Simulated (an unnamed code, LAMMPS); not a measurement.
# A ladder of settings on glassy 32SiO2-46B2O3-11MgO-11CaO (mol %) (137 atoms), part 2 of 3

One fixed geometry of glassy 32SiO2-46B2O3-11MgO-11CaO (mol %) (137 atoms) is solved on a ladder of settings. A setting counts as converged where the r.m.s. difference of forces stays under 1 % of the r.m.s. force.

unnamed code; Kohn-Sham DFT, PBE, PAW (set soft_2), plane waves.

The cell: 12 Si, 34 B, 4 Mg, 4 Ca and 83 O. The quench rate of 1000 K/ps is many orders above laboratory rates. The starting topology of bonds comes from the classical model. Only the Γ point is sampled in the main run, in a cell whose shortest periodic width is 11 Å.

So far. Step 4 (Functional PBEsol): Forces differ from the reference by 53 meV/Å r.m.s., 4.7 % of their size; the pressure by -3.2 GPa and the gap by -0.0099 eV. Step 5 (K-mesh 2×2×2): Forces differ from the reference by 2.1 meV/Å r.m.s., 0.19 % of their size, well within a tolerance of 1 %; the energy by -0.28 meV/atom. It took 5.1 min and 10 cycles; the reference's time can't be set against it, since the two runs asked for unlike analyses.

**6. Support functions low**

The cell is solved in localised support functions.

This step: Kohn-Sham DFT, PBE, PAW (set soft_2), localised support functions (low) (unnamed code).

input.yaml

```yaml
crystal:
  lattice:
    - [11.46434, 0.0, 0.0]
    - [0.0, 11.46434, 0.0]
    - [0.0, 0.0, 11.46434]
  atoms:
    [... the 137 atom lines of step 3 ...]
kpoints:
  mp_grid: { grid: [1, 1, 1] }
hamiltonian:
  xc: pbe
scf:
  occupations: { method: fermi_dirac, width: 0.05 }
  eigensolver: { kind: { support_functions: { accuracy: low } } }
  max_iter: 150
output:
  forces: true
  stress: true
  populations: true
  dos:
    method: { smearing: { sigma: 0.1 } }
    de: 0.1
    projected: { site_lists: { B: [B], Ca: [Ca], Mg: [Mg], O: [O], Si: [Si] } }
  eigenvalues: true
```

Run with:

```bash
> dft run input.yaml --threads 4 --pin off --max-ram 8192MiB --backend cpu --events-out ev --progress --plain --runs-dir out
```

Numbers of over 12 decimals in the logs are rounded to 6 here.

The log of the run:

```text
Warning: scf.eigensolver.kind.support_functions: disabling space-group detection — the functions' gradient is summed over unrotated k-points, so no spatial operation reduces the k-mesh or symmetrises the density; time reversal is kept, so that k and −k are solved as one point where they differ and the mesh holds both, and exact exchange and, on two spinor components, a DFT+U term hold to it where the run has them: [...]
settings of this run that can trade accuracy for cost: scf.eigensolver.kind.support_functions; scf.eigensolver.kind.support_functions.accuracy: low [...]
[...]
Crystal: 137 atoms, lattice volume = 1506.771 Å³
Basis set: ecut = 420 eV, 29423 PW (Γ), exchange–correlation on 180×180×180 points (8 copies of the dense FFT grid, shifted against one another)
Bands: 437, of which v1, the nominal top of the filled ones, is band 364 counted from 1 (363 counted from 0)
Symmetry: 1 space group operations
k-points: 1
[...]
SCF iter   1: F=—  HF=-75099.889038 eV  |F-HF|=—  |Δ(HF+E_count)|=         —  Δρ=1.05e-1  dr2=1.70e2  ethr=1.00e-1
[...]
SCF iter  12: F=—  HF=-75112.949281 eV  |F-HF|=—  |Δ(HF+E_count)|=   3.59e-3  Δρ=3.62e-5  dr2=3.71e-5  ethr=1.96e-8  κ⁻¹=3.1e-5(r=7)
SCF iter  13: F=-75112.951977 eV  HF=-75112.951978 eV  |F-HF|=8.88e-7  |Δ(HF+E_count)|=   2.70e-3  Δρ=1.60e-5  dr2=6.16e-6  ethr=5.09e-9
SCF 1 converged in 13 iterations: F = -75112.991229 eV  dr2 = 6.16e-6
[...]
output.dos: on the support functions the solved levels are converged up to 4.921 eV from the Fermi level, so that the curves end at 4.304 eV, below the run's highest bands: a larger scf.n_extra_bands or scf.max_iter (beside forces or a stress its default or more) can extend them
SCF converged after 13 iterations
Stability not checked: this state was not tested for a lower state beside it, because the mixer in use, unlike msr1, does not test its closes by its own steps (another_mixer; see scf.mixing.algorithm and scf.lower_state_search)
Free energy (F): -75112.991229 eV
[...]
Internal energy: -75112.991229 eV  (E = F + TS)
E sigma→0 (E₀):  -75112.991229 eV
Fermi energy:    6.214907 eV
[...]
Σ components = -75112.991229   (vs F -75112.991229, Δ=0.00e0)
--- Forces (eV/Å), atoms counted from 1 ---
  atom   1  Si     0.18246131    -0.08631790     0.94531797
  atom   2  Si    -1.10674647     1.52958530     2.42229412
  atom   3  Si    -0.69498510    -1.72478748     1.32954294
  atom   4  Si    -2.49958835    -3.35111870     2.99848119
[...]
atom 137  O     -0.18996662    -0.24579043     0.02272897
  max |Σ_I F_I| component: 3.71e-3 eV/Å
--- Stress (GPa, compression-positive) ---
       -2.435411      -0.807948      -0.556629
       -0.807953      -2.750682      -0.247318
       -0.556633      -0.247310      -2.168122
  P = ⅓ Tr σ = -2.4514 GPa (-24.514 kbar)
--- Band table (eV) ---
[...]
--- Löwdin populations: 137 sites ---
  site symbol       q [e]
     0     Si      2.2198
     1     Si      2.2104
     2     Si      2.2078
[...]
136      O      6.5901
  spilling = 0.010325 (of n_electrons = 728.000000)
[...]
```

Elapsed: 3 min, on 4 threads of Arm Neoverse V2, shared host; peak memory 4.6 GiB; 12 min of CPU time.

The program notes that the band table was not solved further than the SCF left it and it switched symmetry off.

Keys that differ from the reference: support_functions.accuracy = "low" and scf.max_iter = 150.

Forces differ from the reference by 1.2 meV/Å r.m.s., 0.10 % of their size, well within a tolerance of 1 %; the energy by -5.1 meV/atom and the pressure by +0.02 GPa. It took 3 min and 13 cycles; the reference's time can't be set against it, since the two runs asked for unlike analyses.

**7. Cutoff 250 eV**

The basis is cut, and this run measures the price in accuracy. It goes from 420 to 250 eV.

This step: Kohn-Sham DFT, PBE, PAW (set soft_2), plane waves (unnamed code).

input.yaml, the sections that differ from step 6:

```yaml
scf:
  occupations: { method: fermi_dirac, width: 0.05 }
output:
  forces: true
  stress: true
  populations: true
  dos:
    method: { smearing: { sigma: 0.15 } }
    de: 0.1
    projected: { site_lists: { B: [B], Ca: [Ca], Mg: [Mg], O: [O], Si: [Si] } }
  eigenvalues: true
basis:
  ecutwfc: "250 eV"
# crystal, kpoints, hamiltonian: as in step 6
```

The log of the run:

```text
Warning: basis.ecutwfc = 250 eV is below the records' recommended 420 eV, and the density's cutoff is lower with it unless basis.ecutrho_ratio is high enough to keep the records' density cutoff: compare with a run at a higher cutoff
[...]
Crystal: 137 atoms, lattice volume = 1506.771 Å³
Basis set: ecut = 250 eV, 13517 PW (Γ), exchange–correlation on 120×120×120 points (8 copies of the dense FFT grid, shifted against one another)
Bands: 501, of which v1, the nominal top of the filled ones, is band 364 counted from 1 (363 counted from 0)
Symmetry: 1 space group operations
[...]
k-points: 1
[...]
SCF iter   1: F=—  HF=-74950.595798 eV  |F-HF|=—  |Δ(HF+E_count)|=         —  Δρ=5.58e-2  dr2=1.48e1  ethr=1.77e-3  ⟨swp⟩=7.0  Hψ=2442  notcnv=0  defer=62
[...]
SCF iter  11: F=-74947.191814 eV  HF=-74947.191814 eV  |F-HF|=5.41e-9  |Δ(HF+E_count)|=   1.71e-8  Δρ=9.00e-7  dr2=1.43e-8  ethr=1.37e-11  ⟨swp⟩=15.0  Hψ=2718  notcnv=0
SCF 1 converged in 11 iterations: F = -74947.191814 eV  dr2 = 1.43e-8
[...]
SCF converged after 11 iterations
Free energy (F): -74947.191814 eV
[...]
Internal energy: -74947.191814 eV  (E = F + TS)
E sigma→0 (E₀):  -74947.191814 eV
Fermi energy:    6.221946 eV
[...]
--- Forces (eV/Å), atoms counted from 1 ---
  atom   1  Si     0.21271952    -0.10342724     0.95342744
  atom   2  Si    -1.05710946     1.46556785     2.31879079
  atom   3  Si    -0.69323441    -1.64804222     1.28069563
  atom   4  Si    -2.37292066    -3.32267265     3.03002490
  atom   5  Si    -1.46982725     2.00589132    -0.49165355
  atom   6  Si    -0.46680517     0.71409251    -0.55634962
  atom   7  Si     2.46616829    -0.38848145     0.96088723
  atom   8  Si     0.15506574     0.64851324    -0.46756161
  atom   9  Si    -1.84381135    -1.26039882     2.30858401
  atom  10  Si     2.32307585    -0.42757843     0.11945021
  atom  11  Si    -3.56927965    -0.09076647     1.26239970
  atom  12  Si     1.76606222    -0.16524061     2.09342465
  atom  13  B      0.44272289     1.92985535     0.58161047
  atom  14  B     -0.26299663    -2.96344244    -1.24326496
[...]
atom 136  O     -0.83885245     2.15869791     0.48285005
  atom 137  O     -0.17025035     0.03568702    -0.17705179
  max |Σ_I F_I| component: 4.83e-4 eV/Å
--- Stress (GPa, compression-positive) ---
        1.424642      -0.479826      -0.493960
       -0.479829       1.404935      -0.010108
       -0.493963      -0.010104       2.607952
  P = ⅓ Tr σ = 1.8125 GPa (18.125 kbar)
--- Band table (eV) ---
[...]
--- Löwdin populations: 137 sites ---
  site symbol       q [e]
     0     Si      2.1874
     1     Si      2.1789
     2     Si      2.1740
[...]
136      O      6.6205
  spilling = 0.009417 (of n_electrons = 728.000000)
```

It took 18 s on 4 threads; peak memory 1.2 GiB; 69 s of CPU time.

The program notes that the cutoff lies under the one recommended for these potentials.

Forces differ from the reference by 228 meV/Å r.m.s., 20 % of their size, far over a tolerance of 1 %; the energy by +1205 meV/atom, the pressure by +4.3 GPa and the gap by -0.073 eV. The setting is coarser than the default on purpose.

**8. Cutoff 600 eV**

The basis is enlarged, to see how much basis error the reference still holds. It goes from 420 to 600 eV.

input.yaml: that of step 7 with these lines changed.

```diff
@@ -23,2 +23,2 @@
 basis:
-  ecutwfc: "250 eV"
+  ecutwfc: "600 eV"
```

The log of the run:

```text
[...]
Crystal: 137 atoms, lattice volume = 1506.771 Å³
Basis set: ecut = 600 eV, 50301 PW (Γ), exchange–correlation on 192×192×192 points (8 copies of the dense FFT grid, shifted against one another)
Bands: 501, of which v1, the nominal top of the filled ones, is band 364 counted from 1 (363 counted from 0)
Symmetry: 1 space group operations
[...]
k-points: 1
[...]
SCF iter   1: F=—  HF=-75112.853222 eV  |F-HF|=—  |Δ(HF+E_count)|=         —  Δρ=3.58e-3  dr2=2.20e-1  ethr=1.77e-3  ⟨swp⟩=7.0  Hψ=2440  notcnv=0  defer=87
[...]
SCF iter   9: F=—  HF=-75112.833403 eV  |F-HF|=—  |Δ(HF+E_count)|=   6.97e-8  Δρ=2.65e-6  dr2=1.07e-7  ethr=2.08e-10  ⟨swp⟩=2.0  Hψ=665  notcnv=0  defer=133
SCF iter  10: F=-75112.833403 eV  HF=-75112.833403 eV  |F-HF|=1.37e-8  |Δ(HF+E_count)|=   1.07e-7  Δρ=1.72e-6  dr2=3.59e-8  ethr=1.37e-11  ⟨swp⟩=16.0  Hψ=3156  notcnv=0
SCF 1 converged in 10 iterations: F = -75112.833403 eV  dr2 = 3.59e-8
[...]
SCF converged after 10 iterations
Free energy (F): -75112.833403 eV
[...]
Internal energy: -75112.833403 eV  (E = F + TS)
E sigma→0 (E₀):  -75112.833403 eV
Fermi energy:    6.215165 eV
[...]
Σ components = -75112.833403   (vs F -75112.833403, Δ=0.00e0)
--- Forces (eV/Å), atoms counted from 1 ---
  atom   1  Si     0.18223411    -0.08653471     0.94524642
  atom   2  Si    -1.10568855     1.52922314     2.42250917
  atom   3  Si    -0.69517221    -1.72397311     1.32965674
  atom   4  Si    -2.49946916    -3.35105556     2.99818340
[...]
atom 137  O     -0.19014356    -0.24615483     0.02299597
  max |Σ_I F_I| component: 9.79e-5 eV/Å
--- Stress (GPa, compression-positive) ---
       -2.436034      -0.807325      -0.556633
       -0.807328      -2.750171      -0.246990
       -0.556636      -0.246983      -2.168414
  P = ⅓ Tr σ = -2.4515 GPa (-24.515 kbar)
--- Band table (eV) ---
[...]
--- Löwdin populations: 137 sites ---
  site symbol       q [e]
     0     Si      2.2200
     1     Si      2.2106
     2     Si      2.2080
[...]
136      O      6.5900
  spilling = 0.010332 (of n_electrons = 728.000000)
```

Wall time 47 s (4 threads); peak memory 3.6 GiB.

Forces differ from the reference by 1.00 meV/Å r.m.s., 0.089 % of their size, well within a tolerance of 1 %; the energy by -4.0 meV/atom. It took 47 s and 10 cycles; the reference's time can't be set against it, since the two runs asked for unlike analyses.

**9. Dispersion D3(BJ)+ATM**

Semilocal functionals miss long-range dispersion, so a term for it is added. Such a term doesn't depend on the density, so the levels stay.

This step: Kohn-Sham DFT, PBE+D3(BJ) with three-body term, PAW (set soft_2), plane waves (unnamed code).

input.yaml: that of step 8 with these lines changed.

```diff
@@ -11,2 +11,3 @@
   xc: pbe
+  dispersion: d3bjatm
 scf:
@@ -18,3 +19,3 @@
   dos:
-    method: { smearing: { sigma: 0.15 } }
+    method: { smearing: { sigma: 0.08 } }
     de: 0.1
@@ -22,3 +23 @@
   eigenvalues: true
-basis:
-  ecutwfc: "600 eV"
```

The log of the run:

```text
[...]
Crystal: 137 atoms, lattice volume = 1506.771 Å³
Basis set: ecut = 420 eV, 29423 PW (Γ), exchange–correlation on 160×160×160 points (8 copies of the dense FFT grid, shifted against one another)
Bands: 501, of which v1, the nominal top of the filled ones, is band 364 counted from 1 (363 counted from 0)
Symmetry: 1 space group operations
[...]
k-points: 1
[...]
SCF iter   1: F=—  HF=-75128.554482 eV  |F-HF|=—  |Δ(HF+E_count)|=         —  Δρ=3.51e-3  dr2=2.19e-1  ethr=1.77e-3  ⟨swp⟩=7.0  Hψ=2440  notcnv=0  defer=83
[...]
SCF iter   9: F=—  HF=-75128.541821 eV  |F-HF|=—  |Δ(HF+E_count)|=   8.21e-8  Δρ=2.67e-6  dr2=1.08e-7  ethr=2.03e-10  ⟨swp⟩=2.0  Hψ=665  notcnv=0  defer=133
SCF iter  10: F=-75128.541821 eV  HF=-75128.541821 eV  |F-HF|=9.23e-9  |Δ(HF+E_count)|=   1.01e-7  Δρ=1.66e-6  dr2=3.39e-8  ethr=1.37e-11  ⟨swp⟩=16.0  Hψ=3235  notcnv=0
SCF 1 converged in 10 iterations: F = -75128.541821 eV  dr2 = 3.39e-8
[...]
SCF converged after 10 iterations
Free energy (F): -75128.541821 eV
[...]
Internal energy: -75128.541821 eV  (E = F + TS)
E sigma→0 (E₀):  -75128.541821 eV
Fermi energy:    6.215091 eV
[...]
Σ components = -75128.541821   (vs F -75128.541821, Δ=0.00e0)
--- Forces (eV/Å), atoms counted from 1 ---
  atom   1  Si     0.17149316    -0.10060204     0.95302276
  atom   2  Si    -1.09258746     1.51727360     2.40625343
  atom   3  Si    -0.69085790    -1.71895140     1.32556151
  atom   4  Si    -2.50966519    -3.33896327     2.99827015
[...]
atom 137  O     -0.19385294    -0.24130865     0.03043624
  max |Σ_I F_I| component: 1.32e-4 eV/Å
--- Stress (GPa, compression-positive) ---
       -4.145897      -0.799458      -0.570673
       -0.799462      -4.444712      -0.227843
       -0.570677      -0.227836      -3.866320
  P = ⅓ Tr σ = -4.1523 GPa (-41.523 kbar)
--- Band table (eV) ---
[...]
--- Löwdin populations: 137 sites ---
  site symbol       q [e]
     0     Si      2.2193
     1     Si      2.2099
     2     Si      2.2073
[...]
136      O      6.5907
  spilling = 0.010300 (of n_electrons = 728.000000)
```

Wall time 34 s (4 threads); peak memory 2.3 GiB; 2.1 min of CPU time.

Forces differ from the reference by 9.8 meV/Å r.m.s., 0.87 % of their size; the pressure by -1.7 GPa.

**10. Another try, on a changed input**

A doubtful change is made on purpose, to see how the program answers.

This step: Kohn-Sham DFT, PBE, PAW (set soft_2), plane waves (unnamed code).

input.yaml

```yaml
crystal:
  lattice:
    - [9.171472, 0.0, 0.0]
    - [0.0, 9.171472, 0.0]
    - [0.0, 0.0, 9.171472]
  atoms:
    [... the 137 atom lines of step 3 ...]
kpoints:
  mp_grid: { grid: [1, 1, 1] }
hamiltonian:
  xc: pbe
scf:
  occupations: { method: fermi_dirac, width: 0.05 }
  max_iter: 60
output:
  forces: true
```

The log of the run:

```text
[...]
Crystal: 137 atoms, lattice volume = 771.467 Å³
Basis set: ecut = 420 eV, 15155 PW (Γ), exchange–correlation on 128×128×128 points (8 copies of the dense FFT grid, shifted against one another)
Bands: 501, of which v1, the nominal top of the filled ones, is band 364 counted from 1 (363 counted from 0)
Symmetry: 1 space group operations
[...]
k-points: 1
[...]
SCF iter   1: F=—  HF=-74568.038548 eV  |F-HF|=—  |Δ(HF+E_count)|=         —  Δρ=3.27e-2  dr2=9.48e0  ethr=1.77e-3  ⟨swp⟩=7.0  Hψ=2524  notcnv=0  defer=105
[...]
SCF iter   3: F=—  HF=-74564.992743 eV  |F-HF|=—  |Δ(HF+E_count)|=   4.74e-1  Δρ=3.86e-3  dr2=1.93e-1  ethr=2.39e-4  ⟨swp⟩=4.0  Hψ=586  notcnv=0  defer=53
automatic band count: iteration 3 solves 422 bands in place of 501: the levels show a gap, and the empty bands left out lie too high to hold charge; the band table lists the bands solved (type scf.n_extra_bands for more)
SCF iter   4: F=—  HF=-74564.952361 eV  |F-HF|=—  |Δ(HF+E_count)|=   4.04e-2  Δρ=1.41e-3  dr2=1.05e-2  ethr=2.65e-5  ⟨swp⟩=3.0  Hψ=845  notcnv=0  defer=53
[...]
SCF iter   9: F=-74564.954744 eV  HF=-74564.954744 eV  |F-HF|=8.46e-8  |Δ(HF+E_count)|=   9.99e-7  Δρ=4.74e-6  dr2=1.56e-7  ethr=1.06e-10  ⟨swp⟩=5.0  Hψ=1519  notcnv=0
SCF 1 converged in 9 iterations: F = -74564.954744 eV  dr2 = 1.56e-7
[...]
SCF converged after 9 iterations
Free energy (F): -74564.954744 eV
[...]
Internal energy: -74564.954744 eV  (E = F + TS)
E sigma→0 (E₀):  -74564.954744 eV
Fermi energy:    15.913045 eV
[...]
--- Forces (eV/Å), atoms counted from 1 ---
  atom   1  Si    -0.16462382    -2.37492571    -1.58842749
  atom   2  Si    -0.37503845     0.25615385     7.08419085
  atom   3  Si    -0.86441083     3.53513334    -1.01551145
  atom   4  Si    -5.52094040    -5.12011407     8.90023890
  atom   5  Si    -7.49985386     8.43926684     2.66776740
  atom   6  Si    -5.00248589    -2.15392544    -5.77360827
  atom   7  Si     8.19809453    -1.33462567     0.94322577
  atom   8  Si    -1.59124066     5.97720025     4.16733621
  atom   9  Si    -5.14306867    -1.06940282     8.32177639
  atom  10  Si     9.45209722    -3.72051762    -1.12448107
  atom  11  Si    -5.95484932     3.76753372     1.21502547
  atom  12  Si     8.99030706     1.12166105    -0.01877089
  atom  13  B      2.63272528     2.76105384     3.92944260
  atom  14  B      2.54133314    -0.49003217    -3.13705021
[...]
atom 136  O     -5.24642740    10.67196107     2.69858100
  atom 137  O     -6.64619241     4.46570535     5.16381549
  max |Σ_I F_I| component: 2.95e-4 eV/Å
```

Wall time 13 s (4 threads); peak memory 1.3 GiB; 49 s of CPU time.

The run converged on the changed input; its numbers don't describe the system as set up.

The fault in the input: a lattice far too small (crystal.lattice = [[9.171472, 0.0, 0.0], [0.0, 9.171472, 0.0], [0.0, 0.0, 9.171472]]). The fix is to restore the lattice.

How far it lies from the reference, the plane-wave single point:

```
r.m.s. difference of force components : 7836 meV/Å
longest difference of force vectors   : 26580 meV/Å
force difference over r.m.s. force    : 698.3 %
```

**11. Cost against change**

Differences are against the plane-wave reference (Kohn-Sham DFT, PBE, PAW (set soft_2), plane waves), whose r.m.s. force component is 1.12 eV/Å. Energies are set beside the reference only for runs with its functional, potentials and electron count. The program adds a Pulay correction for the finite basis to its stress, so pressure follows the cutoff otherwise than in a code without one. Times are for 4 threads of Arm Neoverse V2, shared host. The reference's time includes ELF and grids, which some other runs skip.

```tsv
run	Δ force, r.m.s. (meV/Å)	share of r.m.s. force (%)	Δ energy (meV/atom)	Δ pressure (GPa)	Δ gap (eV)	cycles	time	host memory (GiB)
reference	-	-	-	-	-	10	32 s	2.3
functional PBEsol	52.7	4.70	-	-3.17	-0.0099	10	31 s	2.3
k-mesh 2×2×2	2.08	0.185	-0.281	0.0062	-0.0046	10	5.1 min	5.9
support functions low	1.16	0.103	-5.13	0.02	-8.0e-4	13	3 min	4.6
cutoff 250 eV	228	20.3	1205	4.28	-0.0733	11	18 s	1.2
cutoff 600 eV	0.997	0.0889	-3.98	0.0199	4.0e-4	10	47 s	3.6
dispersion D3(BJ)+ATM	9.78	0.872	-	-1.68	0	10	34 s	2.3
```

(Part 2 of 3 ends here.)

[Logs are printed without paths, hosts, clocks, repeated set-up lines and the standing remarks that a program may print on its own settings, such as how far it seeks lower states.]

[Hosts, paths, dates, database ids (printed as entryN), source tags and the programs' standing remarks are cut or masked in the printed files.]
